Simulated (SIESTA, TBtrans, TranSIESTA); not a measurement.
# Green-function transport: K chain with an S atom bridging one bond, part 2 of 4

How does K chain with an S atom bridging one bond carry current as the voltage rises? The current runs along the third cell vector; the first and last atoms are layers of the leads.

SIESTA 5.4.2, TranSIESTA 5.4.2 and TBtrans 5.4.2; PBE, numerical atomic orbitals (DZP), PseudoDojo norm-conserving files converted to PSML; Green functions with half-infinite leads (the session's first sound run).

So far. Step 2 (Bulk run of the lead): SIESTA lists orbital radii in bohr. The longest on the lead's atoms, 10.01 bohr, is 5.30 Å, so two such orbitals overlap up to 10.60 Å; the nearest atoms of layers two apart are 12.30 Å apart. The projectors of the pseudopotentials let the Hamiltonian reach a little farther than the overlap. Step 3 (The junction at zero bias, case first run): The open region is not held to a fixed charge; it ends 0.032 electron over neutrality, which can shift levels.

### Step 4. T(E) at 0 V, case first run

This step: PBE, numerical atomic orbitals (DZP), PseudoDojo norm-conserving files converted to PSML; open system by non-equilibrium Green functions (TBtrans 5.4.2).

T(E) comes from the Green function of the saved Hamiltonian with both leads attached, energy by energy.

The input, TBT.fdf:

```
TS.Voltage 0 eV
%block TBT.k
  1 0 0 0.0
  0 1 0 0.0
  0 0 1 0.0
%endblock TBT.k
%block TBT.Contour.line
  from -2.0125 eV to 2.0125 eV
  delta 0.025 eV
  method mid-rule
%endblock TBT.Contour.line
TBT.T.Bulk true
TBT.DOS.Gf true
TBT.T.Eig 3
TBT.Elecs.Eta 0.0001 eV
TBT.DOS.A true
TBT.Current.Orb true
%include DEV.fdf
```

Run with:

```sh
$ OMP_NUM_THREADS=1 mpirun -n 2 tbtrans TBT.fdf > main.tbt0.out
```

The log of the run:

```text
[set-up: chosen lines alone; mixer, timer, moment and ruler lines and repeats of a warning are left out throughout]
                           *  WELCOME TO TBtrans  *
reinit: Reading from file TBT.fdf
reinit: System Label: DEV
tbt: Number of transport k-points = 1
tbt: Electronic temperature (reference)             =  300.0000 K
tbt: No applied bias
tbt:           >> Electrodes <<
tbt: >> Left
tbt:   Chemical shift                               =    0.000000 eV
tbt:   Electronic temperature                       =  300.000000 K
tbt:   Electrode self-energy imaginary Eta          =  0.1000E-03 eV
tbt: >> Right
tbt:   Chemical shift                               =    0.000000 eV
tbt:   Electronic temperature                       =  300.000000 K
tbt:   Electrode self-energy imaginary Eta          =  0.1000E-03 eV
ts:              >> TBtrans contour <<
 Left principal cell is perfect!
 Right principal cell is perfect!
Region (5): [A]-device
  [ 3 -- 7 ]
  [ 1 -- 2 ]
  [ 3 -- 4 ]
  [ 8 -- 9 ]
  [ 6 -- 7 ]
Region (3): [TRI] device region
tbt: [memory] sum of electrode and sparse: 208.988 kB
tbt: Estimated file size of DEV.TBT.nc: 1.741 MB
[...]
Currents (ensure entire Fermi function window):
Left -> Right, V [V] / I [A]:  0.00000     V /  0.00000     A
Left -> Right, V [V] / P [W]:  0.00000     V /  0.00000     W
```

The job ended after 0.73 s (2 MPI ranks of Arm Neoverse V1, shared host; peak memory 0.19 GiB).

This step gave:

```
transmission at the Fermi level : 0.02509
open channels of the lead       : 0.9996
conductance                     : 0.02488 G₀
thermopower                     : -31.16 μV/K
```

One spin; set to 0 where a lead has no channel. Table of transmission by energy, zero at the Fermi level:

energy (eV), transmission and a bar:
```
   -2.000       0.00 
   -1.800       0.00 
   -1.600       0.00 
   -1.400       0.00 
   -1.200       0.00 
   -1.000       0.00 
   -0.800       0.00 
   -0.600       0.56 #################
   -0.525       0.99 ##############################
   -0.400       0.09 ###
   -0.200       0.00 
    0.000       0.03 #
    0.200       0.04 #
    0.400       0.06 ##
    0.600       0.08 ##
    0.800       0.11 ###
    1.000       0.16 #####
    1.200       0.23 #######
    1.350       0.26 ########
    1.400       0.26 ########
    1.600       0.04 #
    1.800       0.01 
    1.925       1.00 ##############################
    2.000       0.19 ######
```

Mulliken DOS an atom, one spin over height of the atomic layer and energy from the Fermi level.

log10 of the mean of each cell in states/eV; the least values stand at a floor. Values, 12 rows by 5 columns:
```
 0.3 -0.2 -0.9 -0.2  0.3
-0.3 -0.7 -1.3 -0.7 -0.3
-0.7 -0.5 -1.1 -0.5 -0.7
-0.9 -0.5 -1.0 -0.5 -0.9
-0.6 -0.5 -0.8 -0.5 -0.6
-0.3 -0.6 -0.6 -0.6 -0.3
-0.2 -0.9 -0.2 -0.9 -0.2
-0.3 -0.3  0.5 -0.3 -0.3
-3.9 -4.2 -3.5 -4.2 -3.9
-4.4 -5.3 -4.8 -5.3 -4.4
-4.4 -5.3 -5.2 -5.3 -4.4
-4.5 -5.3 -5.3 -5.3 -4.5
```
Columns: height of the atomic layer (Å) from 10.2 to 22.8 (not evenly spaced); rows upwards: energy from the Fermi level (eV) from -2 to 2.

One spin. Table of open channels of the lead by energy, zero at the Fermi level:

energy (eV), open channels of the lead and a bar:
```
   -0.700       0.00 
   -0.600       1.00 ##########
   -0.500       1.00 ##########
   -0.400       1.00 ##########
   -0.300       1.00 ##########
   -0.200       1.00 ##########
   -0.100       1.00 ##########
    0.000       1.00 ##########
    0.100       1.00 ##########
    0.200       1.00 ##########
    0.300       1.00 ##########
    0.400       1.00 ##########
    0.500       1.00 ##########
    0.600       1.00 ##########
    0.700       1.00 ##########
    0.800       1.00 ##########
    0.900       1.00 ##########
    1.000       1.00 ##########
    1.100       1.00 ##########
    1.200       1.00 ##########
    1.300       1.00 ##########
    1.400       1.00 ##########
    1.500       1.00 ##########
    1.600       3.00 ##############################
    1.700       2.00 ####################
    1.800       2.00 ####################
    1.900       2.00 ####################
    2.000       2.00 ####################
```

The density of states, device has structure finer than the step of the table below, so its rows give means over 0.1 eV, whole bins alone (the curve runs from -2 to 2 eV). Peaks (eV: height): -0.62: 6.84, -0.50: 8.12, 1.93: 11.6.

One spin; device region. Table of density of states, device by energy, zero at the Fermi level; means over each step:

```csv
energy (eV),"density of states, device (states/eV)"
-0.8,3.3e-4
-0.7,0.419
-0.6,5.26
-0.5,6.94
-0.4,3.17
-0.3,2.25
-0.2,2.20
-0.1,2.18
0.0,2.07
0.1,1.89
0.2,1.69
0.3,1.50
0.4,1.33
0.5,1.19
0.6,1.09
0.7,1.03
0.8,1.01
0.9,1.02
1.0,1.05
1.1,1.11
1.2,1.16
1.3,1.20
1.4,1.17
1.5,1.09
1.6,1.93
1.7,2.85
1.8,3.90
1.9,7.78
```

Eigenchannel transmission against energy, zero at the Fermi level:

```csv
energy (eV),channel 1,channel 2,channel 3
-2.000,3.7e-10,9.5e-18,2.8e-18
-1.900,3.8e-10,9.1e-18,2.4e-18
-1.800,3.8e-10,7.8e-18,1.5e-18
-1.700,3.8e-10,7.8e-18,2.4e-18
-1.600,3.8e-10,8.7e-18,2.2e-18
-1.500,3.9e-10,9.3e-18,2.2e-18
-1.400,3.9e-10,1.6e-17,2.0e-18
-1.300,3.9e-10,4.5e-17,2.8e-18
-1.200,3.9e-10,1.8e-16,2.8e-18
-1.100,3.9e-10,1.1e-15,1.7e-18
-1.000,3.9e-10,9.6e-15,2.8e-18
-0.900,3.9e-10,1.4e-13,2.4e-18
-0.800,4.1e-10,4.9e-12,6.7e-18
-0.700,5.3e-9,1.6e-10,8.7e-19
-0.600,0.562,2.7e-10,2.3e-15
-0.500,0.907,2.2e-10,1.4e-15
-0.400,0.0858,1.4e-10,7.3e-17
-0.300,0.00294,2.2e-11,7.2e-17
-0.200,0.00285,1.3e-9,4.3e-18
-0.100,0.0137,6.3e-10,6.1e-18
0.000,0.0251,5.2e-10,1.1e-17
0.100,0.0348,4.7e-10,1.2e-17
0.200,0.0430,4.5e-10,7.8e-18
0.300,0.0505,4.3e-10,6.9e-18
0.400,0.0583,4.2e-10,7.6e-18
0.500,0.0673,4.2e-10,1.1e-17
0.600,0.0786,4.1e-10,1.3e-17
0.700,0.0930,4.1e-10,1.4e-17
0.800,0.112,4.1e-10,2.1e-17
0.900,0.135,4.0e-10,2.9e-17
1.000,0.164,4.0e-10,1.5e-16
1.100,0.197,4.0e-10,8.1e-16
1.200,0.230,4.0e-10,5.0e-15
1.300,0.256,4.0e-10,3.8e-14
1.400,0.257,4.0e-10,4.5e-13
1.500,0.205,4.0e-10,2.0e-11
1.600,0.0374,4.7e-4,9.6e-5
1.700,0.00178,6.3e-4,4.6e-8
1.800,0.00737,0.00349,2.0e-8
1.900,0.369,0.00515,1.5e-8
2.000,0.186,0.00631,3.2e-8
```

The conductance is 0.0249 G0. At the Fermi level one eigenchannel carries it, with T = 0.025. The thermopower is negative, since T(E) rises through the Fermi level. By hand: With G0 = 2e²/h = 77.48 µS, G = 0.0249 × 77.48 µS = 1.93 µS, a resistance of 519 kΩ. Mott's formula S = −(π²k²T/3e) d ln T/dE has the factor 7.33 µV/K × eV at 300 K; T(−0.05 eV) = 0.01955 and T(+0.05 eV) = 0.03020 give a slope of 4.35 per eV and S ≈ -31.9 µV/K, against -31.2 from the full integral. The shot noise follows from the channels: F = ΣT(1 − T)/ΣT = 0.0245 / 0.0251 = 0.97.

### Step 5. The open system under bias, bias 0.2 V

This step: PBE, numerical atomic orbitals (DZP), PseudoDojo norm-conserving files converted to PSML; open system by non-equilibrium Green functions (TranSIESTA 5.4.2).

The lower lead's level is set to +0.1 eV and the upper one's to -0.1 eV. The run starts from the density of the voltage before, since a large jump in bias often fails to converge.

The input, DEV.fdf:

```
SystemLabel DEV
NumberOfAtoms 9
NumberOfSpecies 2
%block ChemicalSpeciesLabel
  1 19 K
  2 16 S
%endblock ChemicalSpeciesLabel
LatticeConstant 1.0 Ang
%block LatticeVectors
  9.000000 0.000000 0.000000
  0.000000 9.000000 0.000000
  0.000000 0.000000 33.000000
%endblock LatticeVectors
AtomicCoordinatesFormat Ang
%block AtomicCoordinatesAndAtomicSpecies
  4.500000 4.500000 2.050000 1
  4.500000 4.500000 6.150000 1
  4.500000 4.500000 10.250000 1
  4.500000 4.500000 14.350000 1
  6.433611 4.500000 16.500000 2
  4.500000 4.500000 18.650000 1
  4.500000 4.500000 22.750000 1
  4.500000 4.500000 26.850000 1
  4.500000 4.500000 30.950000 1
%endblock AtomicCoordinatesAndAtomicSpecies
XC.Functional GGA
XC.Authors PBE
PAO.BasisSize DZP
PAO.EnergyShift 0.01 Ry
PAO.SplitNorm 0.15
Mesh.Cutoff 300 Ry
ElectronicTemperature 300 K
Spin non-polarized
MaxSCFIterations 120
SCF.MustConverge true
SCF.DM.Tolerance 0.002
SCF.H.Tolerance 0.03 eV
TS.SCF.DM.Tolerance 0.0001
TS.SCF.H.Tolerance 3.675e-04 Ry
SCF.Mixer.Method Pulay
SCF.Mixer.Weight 0.1
SCF.Mixer.History 4
WriteMullikenPop 1
%block kgrid.MonkhorstPack
  1 0 0 0.0
  0 1 0 0.0
  0 0 5 0.0
%endblock kgrid.MonkhorstPack
%block TS.Elecs
  Left
  Right
%endblock TS.Elecs
%block TS.Elec.Left
  HS ELEC.TSHS
  DM-init bulk
  chemical-potential Left
  semi-inf-direction -A3
  electrode-position 1
  bulk true
  Eta 0.0001 eV
  Out-of-core true
  tbt.Out-of-core false
%endblock TS.Elec.Left
%block TS.Elec.Right
  HS ELEC.TSHS
  DM-init bulk
  chemical-potential Right
  semi-inf-direction +A3
  electrode-position end -1
  bulk true
  Eta 0.0001 eV
  Out-of-core true
  tbt.Out-of-core false
%endblock TS.Elec.Right
%block TS.ChemPots
  Left
  Right
%endblock TS.ChemPots
%block TS.ChemPot.Left
  mu V/2
  contour.eq
    begin
      C-Left
      T-Left
    end
%endblock TS.ChemPot.Left
%block TS.Contour.C-Left
  part circle
  from -60.0 eV + V/2 to -10 kT + V/2
  points 40
  method g-legendre
%endblock TS.Contour.C-Left
%block TS.Contour.T-Left
  part tail
  from prev to inf
  points 10
  method g-fermi
%endblock TS.Contour.T-Left
%block TS.ChemPot.Right
  mu -V/2
  contour.eq
    begin
      C-Right
      T-Right
    end
%endblock TS.ChemPot.Right
%block TS.Contour.C-Right
  part circle
  from -60.0 eV - V/2 to -10 kT - V/2
  points 40
  method g-legendre
%endblock TS.Contour.C-Right
%block TS.Contour.T-Right
  part tail
  from prev to inf
  points 10
  method g-fermi
%endblock TS.Contour.T-Right
TS.Elecs.Neglect.Principal true
TS.Contours.Eq.Pole 2.5 eV
%block TS.Contours.nEq
  neq
%endblock TS.Contours.nEq
%block TS.Contour.nEq.neq
  part line
  from -|V|/2 - 5 kT to |V|/2 + 5 kT
  delta 0.02 eV
  method mid-rule
%endblock TS.Contour.nEq.neq
SaveElectrostaticPotential true
DM.UseSaveDM true
SolutionMethod transiesta
TS.Voltage 0.2 eV
TS.SCF.dQ.Converge false
TS.Contours.nEq.Eta 0.005 eV
```

Run with:

```sh
$ OMP_NUM_THREADS=1 mpirun -n 2 siesta DEV.fdf > main.scf0.2.out
```

The log of the run:

```text
[set-up: chosen lines alone; mixer, timer, moment and ruler lines and repeats of a warning are left out throughout]
                           *  WELCOME TO SIESTA  *
reinit: Reading from file DEV.fdf
reinit: System Label: DEV
Semicore shell(s) with  8 electrons included in the valence for K
# WARNING: This information might be incomplete!
siesta: System type = bulk
initatomlists: Number of atoms, orbitals, and projectors:      9    85   162
redata: Spin configuration                          = none
redata: Mesh Cutoff                                 =   300.0000 Ry
redata: Max. number of SCF Iter                     =      120
Total number of electrons:    78.000000
siesta: k-grid: Number of k-points = 3
ts: Voltage                                         =    0.2000 Volts
ts: Electronic temperature                          =  300.000000 K
ts: Solution method                                 =    BTD
ts:           >> Electrodes <<
ts: >> Left
ts:   Semi-infinite direction for electrode         = negative wrt. E3
ts:   Chemical shift                                =    0.100000 eV
ts:   Electronic temperature                        =  300.000000 K
ts:   Bulk H, S in electrode region                 =    T
ts: >> Right
ts:   Semi-infinite direction for electrode         = positive wrt. E3
ts:   Chemical shift                                =   -0.100000 eV
ts:   Electronic temperature                        =  300.000000 K
ts:   Bulk H, S in electrode region                 =    T
ts:            >> Residual contour <<
ts:    Number of poles                              =   16
ts:    Number of poles                              =   16
ts:          >> Equilibrium contour <<
ts:         >> non-Equilibrium contour <<
 Left principal cell is perfect!
 Right principal cell is perfect!
Attempting to read DM, EDM from TSDE file... Succeeded...
                     *  WELCOME TO TRANSIESTA  *
InitMesh: MESH = 96 x 96 x 360 = 3317760
InitMesh: Mesh cutoff (required, used) =   300.000   314.456 Ry
[...]
transiesta: Charge distribution, target =     78.00000
Total charge                  [Q]  :     78.03239
Device                        [D]  :     41.70081
Left                          [E1] :    17.72939
Left                 / device [C1] :     0.30109
Right                         [E2] :    17.72939
Right                / device [C2] :     0.30109
Other                         [O]  :      0.27061
Excess charge                [dQ]  :  3.23873E-02
ts-q:         D        E1        C1        E2        C2         dQ
ts-q:    41.497    17.729     0.306    17.729     0.275 -0.192E+00
[...]
iscf     Eharris(eV)        E_KS(eV)     FreeEng(eV)     dDmax    Ef(eV) dHmax(eV)
ts-scf:    1    -8406.334328    -8407.822474    -8407.822474  0.210490 -2.336035  3.043141
ts-q:    42.402    17.729     0.266    17.729     0.312  0.710E+00
ts-scf:    2    -8407.792709    -8409.727655    -8409.727655  0.400136 -2.336035  6.623377
ts-q:    41.893    17.729     0.275    17.729     0.317  0.215E+00
ts-scf:    3    -8408.401155    -8409.030171    -8409.030171  0.151222 -2.336035  2.978484
ts-q:    41.671    17.729     0.293    17.729     0.311  0.358E-02
ts-scf:    4    -8408.161776    -8408.734633    -8408.734633  0.179441 -2.336035  0.512840
ts-q:    41.729    17.729     0.293    17.729     0.308  0.591E-01
ts-scf:    5    -8408.980691    -8408.871125    -8408.871125  0.039930 -2.336035  0.347273
ts-q:    41.694    17.729     0.295    17.729     0.306  0.244E-01
ts-scf:    6    -8408.693206    -8408.782610    -8408.782610  0.022720 -2.336035  0.115842
ts-q:    41.704    17.729     0.295    17.729     0.305  0.341E-01
ts-scf:    7    -8408.826171    -8408.805254    -8408.805254  0.007949 -2.336035  0.035058
ts-q:    41.702    17.729     0.296    17.729     0.304  0.320E-01
ts-scf:    8    -8408.793372    -8408.799275    -8408.799275  0.002326 -2.336035  0.010488
ts-q:    41.702    17.729     0.296    17.729     0.304  0.322E-01
ts-scf:    9    -8408.798729    -8408.799009    -8408.799009  0.000968 -2.336035  0.007504
ts-q:    41.702    17.729     0.297    17.729     0.304  0.318E-01
ts-scf:   10    -8408.795758    -8408.797364    -8408.797364  0.001039 -2.336035  0.004331
ts-q:    41.702    17.729     0.296    17.729     0.304  0.318E-01
ts-scf:   11    -8408.797902    -8408.797626    -8408.797626  0.000747 -2.336035  0.002066
ts-q:    41.702    17.729     0.297    17.729     0.304  0.320E-01
ts-scf:   12    -8408.798817    -8408.798241    -8408.798241  0.000183 -2.336035  0.001951
ts-q:    41.702    17.729     0.297    17.729     0.304  0.318E-01
ts-scf:   13    -8408.797098    -8408.797654    -8408.797654  0.000177 -2.336035  0.001403
ts-q:    41.702    17.729     0.296    17.729     0.304  0.320E-01
ts-scf:   14    -8408.798592    -8408.798132    -8408.798132  0.000114 -2.336035  0.001561
ts-q:    41.702    17.729     0.297    17.729     0.304  0.319E-01
ts-scf:   15    -8408.797855    -8408.797991    -8408.797991  0.000142 -2.336035  0.001035
ts-q:    41.702    17.729     0.297    17.729     0.304  0.320E-01
ts-scf:   16    -8408.798196    -8408.798095    -8408.798095  0.000138 -2.336035  0.000838
ts-q:    41.702    17.729     0.297    17.729     0.304  0.319E-01
ts-scf:   17    -8408.797787    -8408.797940    -8408.797940  0.000051 -2.336035  0.000508
SCF Convergence by DM+H criterion
max |DM_out - DM_in|         :     0.0000509090
max |H_out - H_in|      (eV) :     0.0005077525
     Q(TS) - Q(dev)          :     0.0319391447
SCF cycle converged after 17 iterations
[...]
siesta: E_KS(eV) =            -6831.8804
[...]
Max    0.326829    constrained
[...]
Max    0.326829    constrained
[...]
transiesta: Charge distribution, target =     78.00000
Total charge                  [Q]  :     78.03194
Device                        [D]  :     41.70199
Left                          [E1] :    17.72939
Left                 / device [C1] :     0.29651
Right                         [E2] :    17.72939
Right                / device [C2] :     0.30405
Other                         [O]  :      0.27061
Excess charge                [dQ]  :  3.19391E-02
[...]
siesta: Final energy (eV):
siesta:  Band Struct. =   -1475.789890
siesta:       Kinetic =    2346.573637
siesta:       Hartree =    3930.561792
siesta:         Edftu =       0.000000
siesta:       Eso     =       0.000000
siesta:    Ext. field =       0.000000
siesta:         Exch. =   -1369.064646
siesta:         Corr. =    -100.576804
siesta:     Bulk bias =       0.000000
siesta:   Exch.-corr. =   -1469.641450
siesta:  Ion-electron =  -10326.742858
siesta:       Ion-ion =   -1312.631502
siesta:       Ekinion =       0.000000
siesta: D3 dispersion =       0.000000
siesta:         Total =   -6831.880381
ts:         E-dN  =       0.262810
ts:     Band Stru =    -751.163963
ts:       Kinetic =    1227.127794
ts:      Ion-elec =  -10784.214574
ts:         Total =   -8408.797940
siesta:         Fermi =      -2.336035
siesta: Atomic forces (eV/Ang):
siesta:      1    0.000153    0.000000   -0.046913
siesta:      2   -0.000852    0.000000   -0.016079
siesta:      3    0.000328   -0.000000    0.006664
siesta:      4    0.142055   -0.000000    0.023630
siesta:      5   -0.326829   -0.000000    0.069536
siesta:      6    0.182492   -0.000000   -0.089012
siesta:      7    0.003267    0.000000   -0.020628
siesta:      8   -0.000857    0.000000    0.057212
siesta:      9    0.000140   -0.000000    0.003086
siesta: ----------------------------------------
siesta:    Tot   -0.000103    0.000000   -0.012503
[...]
WARNING: BASIS_ENTHALPY and BASIS_HARRIS_ENTHALPY files are deprecated. They will be removed in future releases.
[...]
Mulliken Atomic Populations:
Atom #   charge [q] valence [e]  Species
     1     0.000334    8.999666  K
     2    -0.013287    9.013287  K
     3    -0.017671    9.017671  K
     4     0.286096    8.713904  K
     5    -0.553071    6.553071  S
     6     0.280031    8.719969  K
     7     0.002348    8.997652  K
     8    -0.016978    9.016978  K
     9     0.000259    8.999741  K
--------------------
 Total    -0.031939
dhscf: Vacuum level (max, mean) =    1.213516    0.135957 eV
[...]
Job completed
Job completed
```

The job ended after 45 s (2 MPI ranks; peak memory 0.87 GiB).

Numbers from this step:

| Quantity | Value |
| --- | --- |
| excess charge of the open region | 0.0319 e |

Electrostatic, mean over the points within 1.5 Å of the atoms' projections. Potential energy less that at 0 V, bias 0.2 V against z:

```csv
z (Å),"potential energy less that at 0 V, bias 0.2 V (eV)"
0,0.1000
2,0.0985
4,0.0966
6,0.0939
8,0.0946
10,0.119
12,0.113
14,0.0322
16,-0.0153
18,-0.0293
20,-0.0769
22,-0.118
24,-0.107
26,-0.0951
28,-0.0970
30,-0.0985
32,-0.0999
```

The open region is not held to a fixed charge; it ends 0.032 electron over neutrality, which can shift levels.

(Part 2 of 4 ends here.)

[Logs are printed without paths, hosts, clocks, repeated set-up lines and the standing remarks that a program may print on its own settings, such as how far it seeks lower states.]

[Hosts, paths, dates, database ids (printed as entryN), source tags and the programs' standing remarks are cut or masked in the printed files.]

[The hand estimate by Mott's formula is printed only where it lies within 25 % of the full integral.]
